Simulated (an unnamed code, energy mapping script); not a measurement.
## GdTe in the rock-salt structure: exchange couplings from total energies

How strongly do the moments of GdTe in the rock-salt structure couple under PBEsol+U (1.98 eV)? The plan is to run several orders and fit a Heisenberg model.

Program: the unnamed code. Level of theory: PBEsol with U = 1.98 eV on Gd f, ortho-atomic projectors; plane waves, U on orthogonalised atomic orbitals unless named otherwise, collinear spin, no spin–orbit coupling. Results are calculated unless marked as measured.

This is a report of a sequence of runs, with most program output left out.

## 1. The starting structure

Symmetry: Fm-3m, No. 225, cubic system. The conventional cell has a = 6.139 Å, b = 6.139 Å, c = 6.139 Å, α = 90.00°, β = 90.00°, γ = 90.00°. Nearest to Gd lie 6 Te at 3.07 Å. Nearest to Te lie 6 Gd at 3.07 Å. rocksalt prototype, lattice guessed from radii. Farther neighbours and most contacts between anions are not listed.

As a file:

```cif
data_structure
_symmetry_space_group_name_H-M 'Fm-3m'
_symmetry_Int_Tables_number 225
_cell_length_a 6.1389
_cell_length_b 6.1389
_cell_length_c 6.1389
_cell_angle_alpha 90.000
_cell_angle_beta 90.000
_cell_angle_gamma 90.000
_cell_volume 231.35
loop_
_atom_site_label
_atom_site_type_symbol
_atom_site_symmetry_multiplicity
_atom_site_Wyckoff_symbol
_atom_site_fract_x
_atom_site_fract_y
_atom_site_fract_z
_atom_site_occupancy
Gd1 Gd 4 a 0.00000 0.00000 0.00000 1
Te1 Te 4 b 0.50000 0.00000 0.00000 1
```

This cell was built for the study (rocksalt prototype, lattice guessed from radii), not taken from an experiment; the compound need not form in this structure.

The cell was relaxed beforehand in the unnamed code under PBEsol with U = 6 eV on Gd f, ortho-atomic projectors, from parallel moments.

A Hubbard U penalises fractional filling of the shell. It raises the cost of virtual hops to the neighbours, so couplings that rest on such hops usually weaken.

## 2. Which atoms carry moments

One run in the crystal's own cell, under PBEsol with U = 4.8 eV on Gd f, ortho-atomic projectors, shows which elements keep a moment. Transition or f elements with 0.3 μB or more enter the spin model; moments induced on other atoms do not.

input.yaml

```yaml
crystal:
  lattice:
    - [0.0, 3.069465615, 3.069465615]
    - [3.069465615, 0.0, 3.069465615]
    - [3.069465615, 3.069465615, 0.0]
  atoms:
    - { symbol: Gd, position: [0.0, 0.0, 0.0], spin: 7.0 }
    - { symbol: Te, position: [0.5, 0.5, 0.5] }
magnetization:
  spin_polarized: true
kpoints:
  mp_grid: { grid: [7, 7, 7] }
hamiltonian:
  xc: pbesol
  hubbard:
    sites: [{ species: Gd, l: f, u_eff: 4.8 }]
    projectors: ortho-atomic
scf:
  occupations: { method: fermi_dirac, width: 0.05 }
output:
  eigenvalues: true
```

On the command line:

```sh
dft run input.yaml --threads 4 --pin off --max-ram 8192MiB --backend cpu --events-out ev --progress --plain --runs-dir out
```

Elapsed: 1.7 s, on 4 threads of Arm Neoverse V2, shared host; peak memory 0.42 GiB.

Spin moment in the sphere by atom:

| atom | spin moment in the sphere (μB) |
| --- | --- |
| Gd1 | 7.12 |
| Te2 | -0.04 |

The run ends ferromagnetic; Gd carries the moments.

## 3. Seed run in the crystal's own cell

A corrected shell can settle in several orbital fillings. One parallel run, with an occupation width a fifth wider than the orders use, therefore is to supply the occupation matrices. All orders start from them.

input.yaml, the sections that differ from step 2:

```yaml
kpoints:
  mp_grid: { grid: [9, 9, 9] }
hamiltonian:
  xc: pbesol
  hubbard:
    sites: [{ species: Gd, l: f, u_eff: 1.98 }]
    projectors: ortho-atomic
scf:
  occupations: { method: fermi_dirac, width: 0.06 }
# crystal, magnetization, output: as in step 2
```

It took 2.9 s on 4 threads; peak memory 0.47 GiB.

This step gave:

```yaml
final_state: ferromagnetic
electrons_in_the_corrected_shells: 7.137 e
largest_moment: 6.975 μB
```

## 4. Order 1: parallel, cell A of 4 atoms

Each cell gets its own parallel run on the same mesh, so that most of the mesh error cancels in the differences.

input.yaml

```yaml
crystal:
  lattice:
    - [0.0, -3.069465615, -3.069465615]
    - [0.0, 3.069465615, -3.069465615]
    - [6.13893123, 0.0, 0.0]
  atoms:
    - { symbol: Gd, position: [0.5, 0.5, 0.5], spin: 7.0 }
    - { symbol: Gd, position: [0.0, 0.0, 0.0], spin: 7.0 }
    - { symbol: Te, position: [0.5, 0.5, 0.0] }
    - { symbol: Te, position: [0.0, 0.0, 0.5] }
magnetization:
  spin_polarized: true
kpoints:
  mp_grid: { grid: [7, 7, 5] }
hamiltonian:
  xc: pbesol
  hubbard:
    sites:
      - { species: Gd, l: f, u_eff: 1.98 }
      - { site: 0, l: f, u_eff: 1.98, starting_ns: [{ spin: up, occupation_matrix: gd1_major }, { spin: down, occupation_matrix: gd1_minor }] }
      - { site: 1, l: f, u_eff: 1.98, starting_ns: [{ spin: up, occupation_matrix: gd1_major }, { spin: down, occupation_matrix: gd1_minor }] }
    projectors: ortho-atomic
    occupation_matrices:
      gd1_major:
        matrix:
          - [0.999, 0.0, 0.0, 0.0, 0.0, 0.0, 0.0]
          - [0.0, 0.999, 0.0, 0.0, 0.0, 0.0, 0.0]
          - [0.0, 0.0, 0.999, 0.0, 0.0, 0.0, 0.0]
          - [0.0, 0.0, 0.0, 0.999, 0.0, 0.0, 0.0]
          - [0.0, 0.0, 0.0, 0.0, 0.999, 0.0, 0.0]
          - [0.0, 0.0, 0.0, 0.0, 0.0, 0.999, 0.0]
          - [0.0, 0.0, 0.0, 0.0, 0.0, 0.0, 0.999]
      gd1_minor:
        matrix:
          - [0.028, 0.0, 0.0, 0.0, 0.0, 0.0, 0.0]
          - [0.0, 0.019, 0.0, 0.0, 0.0, -0.007, 0.0]
          - [0.0, 0.0, 0.019, 0.0, 0.0, 0.0, 0.007]
          - [0.0, 0.0, 0.0, 0.013, 0.0, 0.0, 0.0]
          - [0.0, 0.0, 0.0, 0.0, 0.018, 0.0, 0.0]
          - [0.0, -0.007, 0.0, 0.0, 0.0, 0.023, 0.0]
          - [0.0, 0.0, 0.007, 0.0, 0.0, 0.0, 0.023]
scf:
  occupations: { method: fermi_dirac, width: 0.05 }
output:
  eigenvalues: true
  write_density: true
  write_potential: true
  elf: true
  volumetric_format: npy
```

It took 16 s on 4 threads; peak memory 0.79 GiB; 60 s of CPU time.

Spin moment in the sphere by atom:

| atom | spin moment in the sphere (μB) |
| --- | --- |
| Gd1 | 6.96 |
| Gd2 | 6.96 |
| Te3 | -0.04 |
| Te4 | -0.04 |

The run ends ferromagnetic.

Spin density in the ac plane of the conventional cell at fractional y = 0.000, with atoms of Gd and Te within 0.2 Å of it.

Ten even steps from '_' (0 e/Å³) to '@' (13 e/Å³), each cell a mean:
```
##::__________________________..++
..______________________________..
__________________________________
__________________________________
__________________________________
__________________________________
________________....______________
______________::##++..____________
______________==@@##..____________
______________..==::______________
__________________________________
__________________________________
__________________________________
__________________________________
__________________________________
--..____________________________::
@@--__________________________..##
```
Columns run along a (6.1 Å), rows up along c (6.1 Å), edges of the conventional cell, whose origin can differ from the input's. Atoms in or near the plane, at fractional coordinates: Gd at (0.50, 0.50), Gd at (0.00, 0.00), Te at (0.00, 0.50), Te at (0.50, 0.00).

ELF in the ac plane of the conventional cell at fractional y = 0.000, with atoms of Gd and Te within 0.2 Å of it. It is the smooth field of the valence electrons, not physical close to the nuclei.

Ten even steps from '0' (0.02) to '9' (0.80), each cell a mean:
```
79824752004762598
99513764346761379
64213677677751135
22112456666531112
66542112221113566
67762124553115777
35773159997316764
02573289789526740
11573389479526630
13673279999426742
56773137885215765
77752112321114677
44322233333222334
32112577777641112
86313776557751258
99624763125762499
49834751003662697
```
Columns run along a (6.1 Å), rows up along c (6.1 Å), edges of the conventional cell, whose origin can differ from the input's. Atoms in or near the plane, at fractional coordinates: Gd at (0.50, 0.50), Gd at (0.00, 0.00), Te at (0.00, 0.50), Te at (0.50, 0.00).

## 5. Compensated +− start in cell A (4 atoms)

This order reverses 8 of the 12 neighbours at 4.34 Å and 0 of the 6 neighbours at 6.14 Å, counted for an average magnetic atom.

input.yaml, as its differences from that of step 4:

```diff
@@ -7,3 +7,3 @@
     - { symbol: Gd, position: [0.5, 0.5, 0.5], spin: 7.0 }
-    - { symbol: Gd, position: [0.0, 0.0, 0.0], spin: 7.0 }
+    - { symbol: Gd, position: [0.0, 0.0, 0.0], spin: -7.0 }
     - { symbol: Te, position: [0.5, 0.5, 0.0] }
@@ -20,3 +20,3 @@
       - { site: 0, l: f, u_eff: 1.98, starting_ns: [{ spin: up, occupation_matrix: gd1_major }, { spin: down, occupation_matrix: gd1_minor }] }
-      - { site: 1, l: f, u_eff: 1.98, starting_ns: [{ spin: up, occupation_matrix: gd1_major }, { spin: down, occupation_matrix: gd1_minor }] }
+      - { site: 1, l: f, u_eff: 1.98, starting_ns: [{ spin: up, occupation_matrix: gd1_minor }, { spin: down, occupation_matrix: gd1_major }] }
     projectors: ortho-atomic
```

Wall time 13 s (4 threads); peak memory 0.8 GiB; 52 s of CPU time.

Spin moment in the sphere by atom:

| atom | spin moment in the sphere (μB) |
| --- | --- |
| Gd1 | 6.98 |
| Gd2 | -6.98 |
| Te3 | 0.01 |
| Te4 | -0.01 |

The run ends antiferromagnetic, 8.20 meV a magnetic atom below the parallel order of its cell (energies taken at zero occupation width, not the printed F).

Spin density in the ac plane of the conventional cell at fractional y = 0.000, with atoms of Gd and Te within 0.2 Å of it.

Ten even steps from '_' (-12 e/Å³) to '@' (13 e/Å³), each cell a mean:
```
..--============================::
==================================
==================================
==================================
==================================
==================================
==============++++++++============
============++**%%##++============
============++##@@%%++============
============++++##**++============
==============++++++==============
==================================
==================================
==================================
==================================
--==============================--
__--============================..
```
Columns run along a (6.1 Å), rows up along c (6.1 Å), edges of the conventional cell, whose origin can differ from the input's. Atoms in or near the plane, at fractional coordinates: Gd at (0.50, 0.50), Gd at (0.00, 0.00), Te at (0.00, 0.50), Te at (0.50, 0.00).

ELF in the ac plane of the conventional cell at fractional y = 0.000, with atoms of Gd and Te within 0.2 Å of it. It is the smooth field of the valence electrons, not physical close to the nuclei.

Values, 9 rows by 16 columns, each cell a mean:
```
0.69 0.76 0.51 0.18 0.45 0.60 0.42 0.19 0.15 0.31 0.54 0.58 0.23 0.32 0.71 0.75
0.38 0.29 0.15 0.13 0.31 0.54 0.59 0.56 0.55 0.58 0.58 0.43 0.19 0.12 0.23 0.35
0.51 0.52 0.49 0.34 0.18 0.15 0.20 0.27 0.29 0.24 0.17 0.15 0.26 0.44 0.51 0.51
0.27 0.41 0.58 0.56 0.21 0.25 0.61 0.74 0.74 0.70 0.40 0.15 0.42 0.62 0.48 0.31
0.08 0.19 0.50 0.57 0.23 0.41 0.78 0.64 0.50 0.79 0.61 0.20 0.45 0.58 0.33 0.07
0.39 0.49 0.61 0.54 0.20 0.19 0.48 0.66 0.68 0.58 0.30 0.13 0.40 0.62 0.55 0.43
0.42 0.41 0.37 0.26 0.19 0.22 0.27 0.31 0.31 0.29 0.24 0.19 0.22 0.33 0.40 0.42
0.52 0.41 0.20 0.13 0.36 0.60 0.59 0.53 0.51 0.56 0.61 0.49 0.20 0.13 0.33 0.49
0.56 0.78 0.58 0.20 0.45 0.58 0.36 0.11 0.07 0.23 0.51 0.58 0.24 0.38 0.76 0.68
```
Columns run along a (6.1 Å), rows up along c (6.1 Å), edges of the conventional cell, whose origin can differ from the input's. Atoms in or near the plane, at fractional coordinates: Gd at (0.50, 0.50), Gd at (0.00, 0.00), Te at (0.00, 0.50), Te at (0.50, 0.00).

## 6. Run 3 (parallel; cell B, 4 atoms)

The parallel order again, as the reference for this cell.

This run holds the same structure in another cell (c 6.139 → 7.519 Å, α 90.0 → 73.2°, β 90.0 → 73.2°, γ 90.0 → 60.0°).

input.yaml, as its differences from that of step 5:

```diff
@@ -3,9 +3,9 @@
     - [0.0, -3.069465615, -3.069465615]
-    - [0.0, 3.069465615, -3.069465615]
-    - [6.13893123, 0.0, 0.0]
+    - [-3.069465615, 0.0, -3.069465615]
+    - [3.069465615, 3.069465615, -6.13893123]
   atoms:
     - { symbol: Gd, position: [0.5, 0.5, 0.5], spin: 7.0 }
-    - { symbol: Gd, position: [0.0, 0.0, 0.0], spin: -7.0 }
-    - { symbol: Te, position: [0.5, 0.5, 0.0] }
-    - { symbol: Te, position: [0.0, 0.0, 0.5] }
+    - { symbol: Gd, position: [0.0, 0.0, 0.0], spin: 7.0 }
+    - { symbol: Te, position: [0.75, 0.75, 0.75] }
+    - { symbol: Te, position: [0.25, 0.25, 0.25] }
 magnetization:
@@ -13,3 +13,3 @@
 kpoints:
-  mp_grid: { grid: [7, 7, 5] }
+  mp_grid: { grid: [9, 9, 9] }
 hamiltonian:
@@ -20,3 +20,3 @@
       - { site: 0, l: f, u_eff: 1.98, starting_ns: [{ spin: up, occupation_matrix: gd1_major }, { spin: down, occupation_matrix: gd1_minor }] }
-      - { site: 1, l: f, u_eff: 1.98, starting_ns: [{ spin: up, occupation_matrix: gd1_minor }, { spin: down, occupation_matrix: gd1_major }] }
+      - { site: 1, l: f, u_eff: 1.98, starting_ns: [{ spin: up, occupation_matrix: gd1_major }, { spin: down, occupation_matrix: gd1_minor }] }
     projectors: ortho-atomic
@@ -45,5 +45 @@
   eigenvalues: true
-  write_density: true
-  write_potential: true
-  elf: true
-  volumetric_format: npy
```

Elapsed: 63 s, on 4 threads; peak memory 2 GiB; 3.9 min of CPU time.

The run ends ferromagnetic. For each magnetic atom its energy differs from the parallel run of the first cell by -2.10 meV, an error that one common reference would have brought in.

## 7. Compensated +− start in cell B (4 atoms)

This order reverses 6 of the 12 neighbours at 4.34 Å and 6 of the 6 neighbours at 6.14 Å, counted for an average magnetic atom.

input.yaml, as its differences from that of step 6:

```diff
@@ -7,3 +7,3 @@
     - { symbol: Gd, position: [0.5, 0.5, 0.5], spin: 7.0 }
-    - { symbol: Gd, position: [0.0, 0.0, 0.0], spin: 7.0 }
+    - { symbol: Gd, position: [0.0, 0.0, 0.0], spin: -7.0 }
     - { symbol: Te, position: [0.75, 0.75, 0.75] }
@@ -20,3 +20,3 @@
       - { site: 0, l: f, u_eff: 1.98, starting_ns: [{ spin: up, occupation_matrix: gd1_major }, { spin: down, occupation_matrix: gd1_minor }] }
-      - { site: 1, l: f, u_eff: 1.98, starting_ns: [{ spin: up, occupation_matrix: gd1_major }, { spin: down, occupation_matrix: gd1_minor }] }
+      - { site: 1, l: f, u_eff: 1.98, starting_ns: [{ spin: up, occupation_matrix: gd1_minor }, { spin: down, occupation_matrix: gd1_major }] }
     projectors: ortho-atomic
```

It took 26 s on 4 threads; peak memory 1.8 GiB.

The run ends antiferromagnetic, 35.54 meV a magnetic atom below the parallel order of its cell (energies taken at zero occupation width, not the printed F).

## 8. Parallel start in cell C (6 atoms)

input.yaml, as its differences from that of step 7:

```diff
@@ -2,10 +2,12 @@
   lattice:
-    - [0.0, -3.069465615, -3.069465615]
+    - [0.0, 3.069465615, 3.069465615]
     - [-3.069465615, 0.0, -3.069465615]
-    - [3.069465615, 3.069465615, -6.13893123]
+    - [-6.13893123, -6.13893123, 6.13893123]
   atoms:
-    - { symbol: Gd, position: [0.5, 0.5, 0.5], spin: 7.0 }
-    - { symbol: Gd, position: [0.0, 0.0, 0.0], spin: -7.0 }
-    - { symbol: Te, position: [0.75, 0.75, 0.75] }
-    - { symbol: Te, position: [0.25, 0.25, 0.25] }
+    - { symbol: Gd, position: [0.0, 0.0, 0.0], spin: 7.0 }
+    - { symbol: Gd, position: [0.333333333, 0.666666667, 0.666666667], spin: 7.0 }
+    - { symbol: Gd, position: [0.666666667, 0.333333333, 0.333333333], spin: 7.0 }
+    - { symbol: Te, position: [0.666666667, 0.333333333, 0.833333333] }
+    - { symbol: Te, position: [0.0, 0.0, 0.5] }
+    - { symbol: Te, position: [0.333333333, 0.666666667, 0.166666667] }
 magnetization:
@@ -13,3 +15,3 @@
 kpoints:
-  mp_grid: { grid: [9, 9, 9] }
+  mp_grid: { grid: [8, 8, 3] }
 hamiltonian:
@@ -20,3 +22,4 @@
       - { site: 0, l: f, u_eff: 1.98, starting_ns: [{ spin: up, occupation_matrix: gd1_major }, { spin: down, occupation_matrix: gd1_minor }] }
-      - { site: 1, l: f, u_eff: 1.98, starting_ns: [{ spin: up, occupation_matrix: gd1_minor }, { spin: down, occupation_matrix: gd1_major }] }
+      - { site: 1, l: f, u_eff: 1.98, starting_ns: [{ spin: up, occupation_matrix: gd1_major }, { spin: down, occupation_matrix: gd1_minor }] }
+      - { site: 2, l: f, u_eff: 1.98, starting_ns: [{ spin: up, occupation_matrix: gd1_major }, { spin: down, occupation_matrix: gd1_minor }] }
     projectors: ortho-atomic
```

The job ended after 35 s (4 threads; peak memory 1.4 GiB; 2.2 min of CPU time).

The run ends ferromagnetic. For each magnetic atom its energy differs from the parallel run of the first cell by 0.63 meV, an error that one common reference would have brought in.

## 9. Order 6: uncompensated ++−, cell C of 6 atoms

This order reverses 4 of the 12 neighbours at 4.34 Å and 4 of the 6 neighbours at 6.14 Å, counted for an average magnetic atom.

input.yaml, as its differences from that of step 8:

```diff
@@ -8,3 +8,3 @@
     - { symbol: Gd, position: [0.333333333, 0.666666667, 0.666666667], spin: 7.0 }
-    - { symbol: Gd, position: [0.666666667, 0.333333333, 0.333333333], spin: 7.0 }
+    - { symbol: Gd, position: [0.666666667, 0.333333333, 0.333333333], spin: -7.0 }
     - { symbol: Te, position: [0.666666667, 0.333333333, 0.833333333] }
@@ -23,3 +23,3 @@
       - { site: 1, l: f, u_eff: 1.98, starting_ns: [{ spin: up, occupation_matrix: gd1_major }, { spin: down, occupation_matrix: gd1_minor }] }
-      - { site: 2, l: f, u_eff: 1.98, starting_ns: [{ spin: up, occupation_matrix: gd1_major }, { spin: down, occupation_matrix: gd1_minor }] }
+      - { site: 2, l: f, u_eff: 1.98, starting_ns: [{ spin: up, occupation_matrix: gd1_minor }, { spin: down, occupation_matrix: gd1_major }] }
     projectors: ortho-atomic
```

Elapsed: 36 s, on 4 threads; peak memory 1.5 GiB; 2.4 min of CPU time.

The run ends ferrimagnetic, 14.15 meV a magnetic atom below the parallel order of its cell (energies taken at zero occupation width, not the printed F).

(Part 1 of 2 ends here.)

[Logs and program files are shortened in this print: banners, set-up blocks, solver, clock and traceback lines can be left out without a mark of their own.]

[Logs are printed without paths, hosts, clocks, repeated set-up lines and the standing remarks that a program may print on its own settings, such as how far it seeks lower states.]

[Hosts, paths, dates, database ids (printed as entryN), source tags and the programs' standing remarks are cut or masked in the printed files.]

[Where a cell is said to come from a database of computed structures, the database is the Materials Project.]
